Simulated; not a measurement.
# Cl on Pt(111): change of the work function, part 3 of 5

Aim: the work function of Pt(111) at several coverages of Cl (top site), and the dipole that each adsorbate carries.

Plane-wave DFT, PBEsol, built-in PAW (the session's first sound run).

So far, work function, upper face (eV): step 2 (the clean slab) 5.79; step 3 (17 atoms, coverage 0.25 ML, cell 2x2) 6.46.

## (4) The covered slab, k-mesh 6×6×1, coverage 0.5 ML

System of this step: Cl/Pt(111). The cell holds 18 atoms: 16 Pt and 2 Cl. Its edges and angles: a = 5.544 Å, b = 5.544 Å, c = 27.267 Å, α = 90.0°, β = 90.0°, γ = 60.0°. Vacuum lies along c.

Another coverage, to see how the dipoles act on each other as their distance changes.

Contents of input.yaml:

```yaml
crystal:
  lattice:
    - [5.5437171645, 1.0e-10, 0.0]
    - [2.7718585822, 4.8009998959, 0.0]
    - [0.0, 0.0, 27.2674232515]
  atoms:
    - { symbol: Pt, position: [0.0, 0.0, 0.3300641911] }
    - { symbol: Pt, position: [0.1666666667, 0.1666666667, 0.4130648119] }
    - { symbol: Pt, position: [0.3333333333, 0.3333333333, 0.4951043729] }
    - { symbol: Pt, position: [0.0, 0.0, 0.5782879851] }
    - { symbol: Pt, position: [0.0, 0.5, 0.3300641911] }
    - { symbol: Pt, position: [0.1666666667, 0.6666666667, 0.4130648119] }
    - { symbol: Pt, position: [0.3333333333, 0.8333333333, 0.4951043729] }
    - { symbol: Pt, position: [0.0, 0.5, 0.5782879851] }
    - { symbol: Pt, position: [0.5, 0.0, 0.3300641911] }
    - { symbol: Pt, position: [0.6666666667, 0.1666666667, 0.4130648119] }
    - { symbol: Pt, position: [0.8333333333, 0.3333333333, 0.4951043729] }
    - { symbol: Pt, position: [0.5, 0.0, 0.5782879851] }
    - { symbol: Pt, position: [0.5, 0.5, 0.3300641911] }
    - { symbol: Pt, position: [0.6666666667, 0.6666666667, 0.4130648119] }
    - { symbol: Pt, position: [0.8333333333, 0.8333333333, 0.4951043729] }
    - { symbol: Pt, position: [0.5, 0.5, 0.5782879851] }
    - { symbol: Cl, position: [0.0, 0.0, 0.6699358089] }
    - { symbol: Cl, position: [0.5, 0.0, 0.6699358089] }
kpoints:
  mp_grid: { grid: [6, 6, 1] }
hamiltonian:
  xc: pbesol
scf:
  occupations: { method: fermi_dirac, width: 0.1 }
  convergence: { dr2_threshold: 1.0e-08 }
efield:
  axis: 3
  dipole_correction: true
  ramp_position: 0.97
  ramp_width: 0.06
relax:
  f_tol: 0.02
  max_steps: 60
  constraints: [{ sites: [0, 1, 4, 5, 8, 9, 12, 13] }]
output:
  bader: true
  dos: { projected: true, e_range: [-8, 4] }
  write_potential: true
  write_density: true
  volumetric_format: npy
```

The run is started by

```console
> dft run input.yaml --threads 4 --pin off --max-ram 12288MiB --backend cpu --events-out ev --progress --plain --runs-dir out
```

Numbers of over 12 decimals in the logs are rounded to 6 here.

The program printed:

```text
[...]
Crystal: 18 atoms, lattice volume = 725.733 Å³
Basis set: ecut = 420 eV, 14239 PW (Γ), exchange–correlation on 80×80×384 points (8 copies of the dense FFT grid, shifted against one another)
Bands: 182, of which v1, the nominal top of the filled ones, is band 151 counted from 1 (150 counted from 0)
Symmetry: 4 space group operations
[...]
k-points: 13 of 36 (time reversal used)
[...]
SCF iter   1: F=—  HF=-200258.747617 eV  |F-HF|=—  |Δ(HF+E_count)|=         —  Δρ=1.06e-2  dr2=1.42e1  ethr=1.77e-3  p=-0.189 e·Å  D=-4.71e-2 V/Å  ΔV_dip=1.29 eV  dr2_dipole=6.55e0  V_vac-E_F(+/−)=6.51/5.22 eV  ⟨swp⟩=7.4  Hψ=10262  notcnv=0  defer=123
[...]
SCF iter  12: F=-200258.552127 eV  HF=-200258.552127 eV  |F-HF|=1.47e-8  |Δ(HF+E_count)|=   4.35e-8  Δρ=7.42e-7  dr2=8.81e-9  ethr=3.31e-12  p=-0.067 e·Å  D=-1.66e-2 V/Å  ΔV_dip=0.45 eV  dr2_dipole=3.20e-12  V_vac-E_F(+/−)=6.27/5.82 eV  ⟨swp⟩=16.7  Hψ=18397  notcnv=0
SCF 1 converged in 12 iterations: F = -200258.552127 eV  dr2 = 8.81e-9
[...]
relax step   1: F+E_penalty+E_count = -200258.55212686 eV  Δ(F+E_penalty+E_count) = +0.000e0 eV  max|allowed force component| = 1.342e0 eV/Å  Δτ_max = 0.0000 Å  (12 SCF iters, accepted)
[...]
SCF iter  12: F=-200258.893796 eV  HF=-200258.893796 eV  |F-HF|=5.70e-9  |Δ(HF+E_count)|=   1.38e-8  Δρ=4.68e-7  dr2=4.58e-9  ethr=3.31e-12  p=-0.018 e·Å  D=-4.44e-3 V/Å  ΔV_dip=0.12 eV  dr2_dipole=8.07e-11  V_vac-E_F(+/−)=5.93/5.81 eV  ⟨swp⟩=14.6  Hψ=16996  notcnv=0
SCF 2 converged in 12 iterations: F = -200258.893796 eV  dr2 = 4.58e-9
[...]
relax step   2: F+E_penalty+E_count = -200258.89379612 eV  Δ(F+E_penalty+E_count) = -3.417e-1 eV  max|allowed force component| = 2.828e-1 eV/Å  Δτ_max = 0.1383 Å  (12 SCF iters, accepted)
SCF iter   1: F=—  HF=-200258.902926 eV  |F-HF|=—  |Δ(HF+E_count)|=         —  Δρ=1.74e-3  dr2=9.16e-2  ethr=6.00e-4  p=-0.018 e·Å  D=-4.44e-3 V/Å  ΔV_dip=0.12 eV  dr2_dipole=3.49e-2  V_vac-E_F(+/−)=5.93/5.81 eV  ⟨swp⟩=2.6  Hψ=3640  notcnv=0  defer=179
[...]
SCF iter  10: F=-200258.900185 eV  HF=-200258.900185 eV  |F-HF|=2.87e-8  |Δ(HF+E_count)|=   3.05e-8  Δρ=7.77e-7  dr2=8.58e-9  ethr=3.31e-12  p=-0.005 e·Å  D=-1.37e-3 V/Å  ΔV_dip=0.04 eV  dr2_dipole=9.74e-11  V_vac-E_F(+/−)=5.85/5.81 eV  ⟨swp⟩=13.4  Hψ=19047  notcnv=0
SCF 3 converged in 10 iterations: F = -200258.900185 eV  dr2 = 8.58e-9
[...]
relax step   3: F+E_penalty+E_count = -200258.90018531 eV  Δ(F+E_penalty+E_count) = -6.389e-3 eV  max|allowed force component| = 1.896e-1 eV/Å  Δτ_max = 0.0415 Å  (10 SCF iters, accepted)
[...]
relax step   4: F+E_penalty+E_count = -200258.90125253 eV  Δ(F+E_penalty+E_count) = -1.067e-3 eV  max|allowed force component| = 1.077e-1 eV/Å  Δτ_max = 0.0558 Å  (11 SCF iters, accepted)
[...]
relax step   5: F+E_penalty+E_count = -200258.90487606 eV  Δ(F+E_penalty+E_count) = -3.624e-3 eV  max|allowed force component| = 2.182e-2 eV/Å  Δτ_max = 0.0237 Å  (10 SCF iters, accepted)
SCF iter   1: F=—  HF=-200258.904140 eV  |F-HF|=—  |Δ(HF+E_count)|=         —  Δρ=4.78e-4  dr2=6.14e-4  ethr=3.15e-6  p=-0.010 e·Å  D=-2.49e-3 V/Å  ΔV_dip=0.07 eV  dr2_dipole=2.15e-5  V_vac-E_F(+/−)=5.88/5.81 eV  ⟨swp⟩=2.3  Hψ=4214  notcnv=0  defer=132
[...]
SCF iter   8: F=-200258.905141 eV  HF=-200258.905141 eV  |F-HF|=2.27e-9  |Δ(HF+E_count)|=   2.97e-8  Δρ=4.84e-7  dr2=6.63e-9  ethr=3.31e-12  p=-0.010 e·Å  D=-2.57e-3 V/Å  ΔV_dip=0.07 eV  dr2_dipole=2.12e-10  V_vac-E_F(+/−)=5.88/5.81 eV  ⟨swp⟩=12.5  Hψ=17133  notcnv=0
SCF 6 converged in 8 iterations: F = -200258.905141 eV  dr2 = 6.63e-9
relax step   6: F+E_penalty+E_count = -200258.90514114 eV  Δ(F+E_penalty+E_count) = -2.651e-4 eV  max|allowed force component| = 5.680e-3 eV/Å  Δτ_max = 0.0068 Å  (8 SCF iters, accepted)
[...]
SCF converged after 8 iterations
Free energy (F): -200258.905141 eV
[...]
Internal energy: -200258.013201 eV  (E = F + TS)
E sigma→0 (E₀):  -200258.459171 eV
Entropy (-TS):   -0.891940 eV (-49.552 meV/atom)
Fermi energy:    4.387591 eV
Dipole field:    D = -0.002555 V/Å  (p = -0.010248 e·Å, saw-weighted, corrected)
Work function:   Φ+ = 5.8821 eV   Φ− = 5.8124 eV
[...]
--- Forces (eV/Å), atoms counted from 1 ---
  atom   1  Pt    -0.00000000     0.02530932    -0.05968147
  atom   2  Pt     0.00000000    -0.01673794     0.12405303
  atom   3  Pt     0.00000000    -0.00567961     0.00449682
  atom   4  Pt    -0.00000000     0.00274361    -0.00531750
  atom   5  Pt     0.00000000    -0.04850990    -0.13532313
  atom   6  Pt    -0.00000000     0.04170413     0.06917302
  atom   7  Pt    -0.00000000     0.00545547     0.00271042
  atom   8  Pt     0.00000000    -0.00331837     0.00090883
  atom   9  Pt    -0.00000000     0.02530932    -0.05968147
  atom  10  Pt     0.00000000    -0.01673794     0.12405303
  atom  11  Pt     0.00000000    -0.00567961     0.00449682
  atom  12  Pt    -0.00000000     0.00274361    -0.00531750
  atom  13  Pt     0.00000000    -0.04850990    -0.13532313
  atom  14  Pt    -0.00000000     0.04170413     0.06917302
  atom  15  Pt    -0.00000000     0.00545547     0.00271042
  atom  16  Pt     0.00000000    -0.00331837     0.00090883
  atom  17  Cl     0.00000000    -0.00096371    -0.00101467
  atom  18  Cl     0.00000000    -0.00096371    -0.00101467
  max |Σ_I F_I| component: 1.07e-5 eV/Å
--- Band table (eV; the first three rows and the last of 13) ---
  k-point 0: bands = [... 147 lower, 4.6240, 4.6249, 4.7102, 4.7754, 4.8416, 4.9267, 4.9901, 4.9946, ... 27 higher]
  k-point 1: bands = [... 147 lower, 4.4062, 4.4136, 4.4792, 4.5397, 4.5498, 4.7098, 4.7148, 4.9421, ... 27 higher]
  k-point 2: bands = [... 147 lower, 4.1020, 4.3019, 4.3023, 4.3774, 4.5032, 4.5981, 4.6010, 4.6885, ... 27 higher]
  k-point 12: bands = [... 147 lower, 3.9263, 4.1002, 4.1667, 4.1827, 4.2304, 4.2907, 4.3951, 4.4890, ... 27 higher]
--- Relaxed structure (6 steps of the walk, 6 accepted, 0 SCFs on fresh bases) ---
  F+E_penalty+E_count = -200258.90514114 eV   max|allowed force component| = 5.680e-3 eV/Å
  atoms:
    - { symbol: Pt, position: [0.0, 0.0, 0.330064] }
    - { symbol: Pt, position: [0.16666666665, 0.166667, 0.413065] }
    - { symbol: Pt, position: [0.333604, 0.332792, 0.494768] }
    - { symbol: Pt, position: [0.00304948, -0.00609896, 0.580608] }
    - { symbol: Pt, position: [0.0, 0.500000, 0.330064] }
    - { symbol: Pt, position: [0.166667, 0.666667, 0.413065] }
    - { symbol: Pt, position: [0.331228, 0.837544, 0.495953] }
    - { symbol: Pt, position: [0.0023287, 0.495343, 0.576334] }
    - { symbol: Pt, position: [0.5, 0, 0.330064] }
    - { symbol: Pt, position: [0.66666666665, 0.1666666667, 0.413065] }
    - { symbol: Pt, position: [0.833604, 0.332792, 0.494768] }
    - { symbol: Pt, position: [0.503049, -0.00609896, 0.580608] }
    - { symbol: Pt, position: [0.5, 0.500000, 0.330064] }
    - { symbol: Pt, position: [0.66666666665, 0.666667, 0.413065] }
    - { symbol: Pt, position: [0.831228, 0.837544, 0.495953] }
    - { symbol: Pt, position: [0.502329, 0.495343, 0.576334] }
    - { symbol: Cl, position: [-0.00488001, 0.00976002, 0.664052] }
    - { symbol: Cl, position: [0.495120, 0.00976002, 0.664052] }
--- Bader charges: 18 sites ---
  site symbol  charge [e]  shift [e]
     0     Pt     -0.0493     0.0000
     1     Pt      0.0506     0.0000
     2     Pt      0.0360     0.0000
     3     Pt      0.1396     0.0022
     4     Pt     -0.0491     0.0000
     5     Pt      0.0391     0.0000
     6     Pt      0.0104     0.0000
     7     Pt      0.0075     0.0001
     8     Pt     -0.0493     0.0000
     9     Pt      0.0506     0.0000
    10     Pt      0.0360     0.0000
    11     Pt      0.1396     0.0022
    12     Pt     -0.0491     0.0000
    13     Pt      0.0391     0.0000
    14     Pt      0.0104     0.0000
    15     Pt      0.0075     0.0001
    16     Cl     -0.1849     0.0022
    17     Cl     -0.1849     0.0022
  estimated error of the sums over rays = 2.8e-4 e
```

The job ended after 7.7 min (4 threads of Intel Xeon Platinum 8259CL at 2.50GHz (Skylake/Cascade Lake), shared host; peak memory 3.7 GiB).

Step by step:

| step | energy less that of the first step (eV) | largest force component (eV/Å) |
| --- | --- | --- |
| 1 | 0.0000 | 1.3420 |
| 2 | -0.3417 | 0.2828 |
| 3 | -0.3481 | 0.1896 |
| 4 | -0.3491 | 0.1077 |
| 5 | -0.3527 | 0.0218 |
| 6 | -0.3530 | 0.0057 |

Forces are held to the 4 operations that the run works with; a distortion that breaks them can't arise in this run.

The atoms that moved most (Å):

| atom | dx | dy | dz | length |
| --- | --- | --- | --- | --- |
| Cl18 | 0.000 | 0.047 | -0.160 | 0.167 |
| Cl17 | 0.000 | 0.047 | -0.160 | 0.167 |
| Pt4 | 0.000 | -0.029 | 0.063 | 0.070 |
| Pt12 | 0.000 | -0.029 | 0.063 | 0.070 |
| Pt16 | 0.000 | -0.022 | -0.053 | 0.058 |
| Pt8 | 0.000 | -0.022 | -0.053 | 0.058 |
| Pt15 | 0.000 | 0.020 | 0.023 | 0.031 |
| Pt7 | 0.000 | 0.020 | 0.023 | 0.031 |

Final coordinates:

```xyz
18
Lattice="5.5437 0.0000 0.0000 2.7719 4.8010 0.0000 0.0000 0.0000 27.2674" Properties=species:S:1:pos:R:3
Pt    0.0000    0.0000    9.0000
Pt    1.3859    0.8002   11.2632
Pt    2.7719    1.5977   13.4910
Pt    0.0000   -0.0293   15.8317
Pt    1.3859    2.4005    9.0000
Pt    2.7719    3.2007   11.2632
Pt    4.1578    4.0210   13.5234
Pt    1.3859    2.3781   15.7151
Pt    2.7719    0.0000    9.0000
Pt    4.1578    0.8002   11.2632
Pt    5.5437    1.5977   13.4910
Pt    2.7719   -0.0293   15.8317
Pt    4.1578    2.4005    9.0000
Pt    5.5437    3.2007   11.2632
Pt    6.9296    4.0210   13.5234
Pt    4.1578    2.3781   15.7151
Cl    0.0000    0.0469   18.1070
Cl    2.7719    0.0469   18.1070
```

This step gave:

```
energy at zero smearing        : -200258.4592 eV
work function, upper face      : 5.882 eV
work function, lower face      : 5.812 eV
dipole along the normal        : -0.01025 e·Å
step between the vacuum levels : 0.06968 eV
```

The density of states has structure finer than the step of the table below, so its rows give means over 0.25 eV, whole bins alone (the curve runs from -8 to 1.98 eV). Peaks (eV: height): -3.670: 44.3, -3.580: 39.4, -3.460: 40.4, -3.370: 40.8, -3.070: 38.8, -1.770: 39.1, -1.530: 38.7.

Table of density of states by energy, zero at the Fermi level; means over each step:

| energy (eV) | density of states (states/eV a cell) |
| --- | --- |
| -7.75 | 2.60 |
| -7.50 | 4.55 |
| -7.25 | 3.84 |
| -7.00 | 8.75 |
| -6.75 | 13.6 |
| -6.50 | 13.3 |
| -6.25 | 19.3 |
| -6.00 | 23.8 |
| -5.75 | 24.3 |
| -5.50 | 20.7 |
| -5.25 | 19.1 |
| -5.00 | 16.8 |
| -4.75 | 21.6 |
| -4.50 | 21.8 |
| -4.25 | 21.2 |
| -4.00 | 26.9 |
| -3.75 | 30.2 |
| -3.50 | 35.8 |
| -3.25 | 32.8 |
| -3.00 | 27.2 |
| -2.75 | 20.2 |
| -2.50 | 21.3 |
| -2.25 | 28.3 |
| -2.00 | 21.9 |
| -1.75 | 24.7 |
| -1.50 | 25.2 |
| -1.25 | 23.3 |
| -1.00 | 27.7 |
| -0.75 | 23.5 |
| -0.50 | 23.9 |
| -0.25 | 30.0 |
| 0.00 | 28.8 |
| 0.25 | 20.0 |
| 0.50 | 11.9 |
| 0.75 | 6.41 |
| 1.00 | 4.96 |
| 1.25 | 4.34 |
| 1.50 | 4.57 |
| 1.75 | 4.32 |

Projected DOS per atom over height of the atomic layer and energy from the Fermi level. Layers: Pt4 Pt4 Pt4 Pt4 Cl2 from below.

Ten even steps from '_' (0.02 states/eV) to '@' (2.35 states/eV), each cell a mean:
```
__________
__________
....__..__
------==--
##%%##**::
##++++++..
##++==##--
##====**--
**====**--
**++==**--
%%----==::
@@##%%##--
**%%%%##--
==++**++==
==++++====
--==--++--
--++==++==
==##**++::
..++++::__
..--==..__
__....____
__________
```
Columns: height of the atomic layer (Å) from 9 to 18.1; rows upwards: energy from the Fermi level (eV) from -7.96 to 1.95.

The relaxation took 6 steps and lowered the energy by 0.35 eV; the largest force on the free atoms ends at 0.0057 eV/Å.

The covered face has 5.88 eV, +0.10 eV against the clean one; the bare back face has moved by +0.03 eV, a measure of how thin the slab is.

## (5) Adsorbate added, k-mesh 12×12×1, coverage 1 ML

System of this step: Cl/Pt(111). The cell holds 5 atoms: 4 Pt and 1 Cl. Its edges and angles: a = 2.772 Å, b = 2.772 Å, c = 27.267 Å, α = 90.0°, β = 90.0°, γ = 60.0°. Vacuum lies along c.

Another coverage, to see how the dipoles act on each other as their distance changes.

input.yaml, the sections that differ from step 4:

```yaml
crystal:
  lattice:
    - [2.7718585823, 0.0, 0.0]
    - [1.3859292911, 2.4004999479, 0.0]
    - [0.0, 0.0, 27.2674232515]
  atoms:
    - { symbol: Pt, position: [0.0, 0.0, 0.3300641911] }
    - { symbol: Pt, position: [0.3333333333, 0.3333333333, 0.4130648119] }
    - { symbol: Pt, position: [0.6666666667, 0.6666666667, 0.4951043729] }
    - { symbol: Pt, position: [0.0, 0.0, 0.5782879851] }
    - { symbol: Cl, position: [0.0, 0.0, 0.6699358089] }
kpoints:
  mp_grid: { grid: [12, 12, 1] }
relax:
  f_tol: 0.02
  max_steps: 60
  constraints: [{ sites: [0, 1] }]
output:
  bader: true
  write_potential: true
  write_density: true
  volumetric_format: npy
# hamiltonian, scf, efield: as in step 4
```

The program printed:

```text
[...]
Crystal: 5 atoms, lattice volume = 181.433 Å³
Basis set: ecut = 420 eV, 3571 PW (Γ), exchange–correlation on 40×40×384 points (8 copies of the dense FFT grid, shifted against one another)
Bands: 48, of which v1, the nominal top of the filled ones, is band 40 counted from 1 (39 counted from 0)
Symmetry: 6 space group operations
[...]
- { symbol: Cl, position: [5.686257281903957e-18, -5.686257281903959e-18, 0.662126] }
--- Bader charges: 5 sites ---
  site symbol  charge [e]  shift [e]
     0     Pt     -0.0501     0.0000
     1     Pt      0.0428     0.0000
     2     Pt     -0.0036     0.0000
     3     Pt      0.1474     0.0022
     4     Cl     -0.1366     0.0022
  estimated error of the sums over rays = 1.8e-4 e
[key lines of the parts left out:]
SCF converged after 8 iterations
Free energy (F): -50595.075180 eV
Fermi energy:    5.236620 eV
Dipole field:    D = 0.025185 V/Å  (p = 0.025252 e·Å, saw-weighted, corrected)
Work function:   Φ+ = 5.1628 eV   Φ− = 5.8496 eV
```

Wall time 39 s (4 threads); peak memory 0.6 GiB; 2.5 min of CPU time.

Relaxation path:

| step | energy less that of the first step (eV) | largest force component (eV/Å) |
| --- | --- | --- |
| 1 | 0.0000 | 1.0163 |
| 2 | -0.1333 | 0.4539 |
| 3 | -0.1369 | 0.4788 |
| 4 | -0.1442 | 0.0076 |

Forces are held to the 6 operations that the run works with; a distortion that breaks them can't arise in this run.

The atoms that moved most (Å):

| atom | dx | dy | dz | length |
| --- | --- | --- | --- | --- |
| Cl5 | 0.000 | 0.000 | -0.213 | 0.213 |
| Pt3 | 0.000 | 0.000 | 0.013 | 0.013 |
| Pt4 | 0.000 | 0.000 | 0.005 | 0.005 |

The relaxation took 4 steps and lowered the energy by 0.14 eV; the largest force on the free atoms ends at 0.0076 eV/Å.

The covered face has 5.16 eV, -0.62 eV against the clean one; the bare back face has moved by +0.07 eV, a measure of how thin the slab is.

## (6) Work function against coverage

This step: plane-wave DFT, PBEsol, built-in PAW; work function against coverage.

The runs are now put side by side.

Numbers from this step:

```yaml
work_function_of_the_clean_face: 5.786 eV
largest_change_of_the_work_function: 0.6738 eV
```

Table of work function of the covered face by coverage:

| coverage (adsorbates/nm²) | work function of the covered face (eV) |
| --- | --- |
| 0.00 | 5.79 |
| 3.76 | 6.46 |
| 7.51 | 5.88 |
| 15.03 | 5.16 |

The dipole per adsorbate comes from the change of the cell's dipole. Coverage, by row:

| coverage (1/nm²) | coverage (ML) | work function (eV) | change (eV) | dipole per adsorbate, positive end outwards (debye) | mean height of the added atoms over the highest substrate atom (Å) |
| --- | --- | --- | --- | --- | --- |
| 3.757 | 0.25 | 6.46 | 0.6738 | -0.465 | 2.263 |
| 7.514 | 0.5 | 5.882 | 0.09565 | -0.024 | 2.275 |
| 15.03 | 1 | 5.163 | -0.6236 | 0.122 | 2.281 |

(Continued in part 4 of 5.)

[Logs are printed without paths, hosts, clocks, repeated set-up lines and the standing remarks that a program may print on its own settings, such as how far it seeks lower states.]

[Hosts, paths, dates, database ids (printed as entryN), source tags and the programs' standing remarks are cut or masked in the printed files.]

[Maps of the electrostatic potential energy from the program leave out the sawtooth potential of an applied field or a dipole correction, so their vacuum need not be flat; planar profiles and work functions include it.]

[The density of states shown here was stored with 400 of the rows of the run's finer table, so its peaks can read low, often by over a quarter, or be missed, and its means over a window can be off by a tenth or more.]
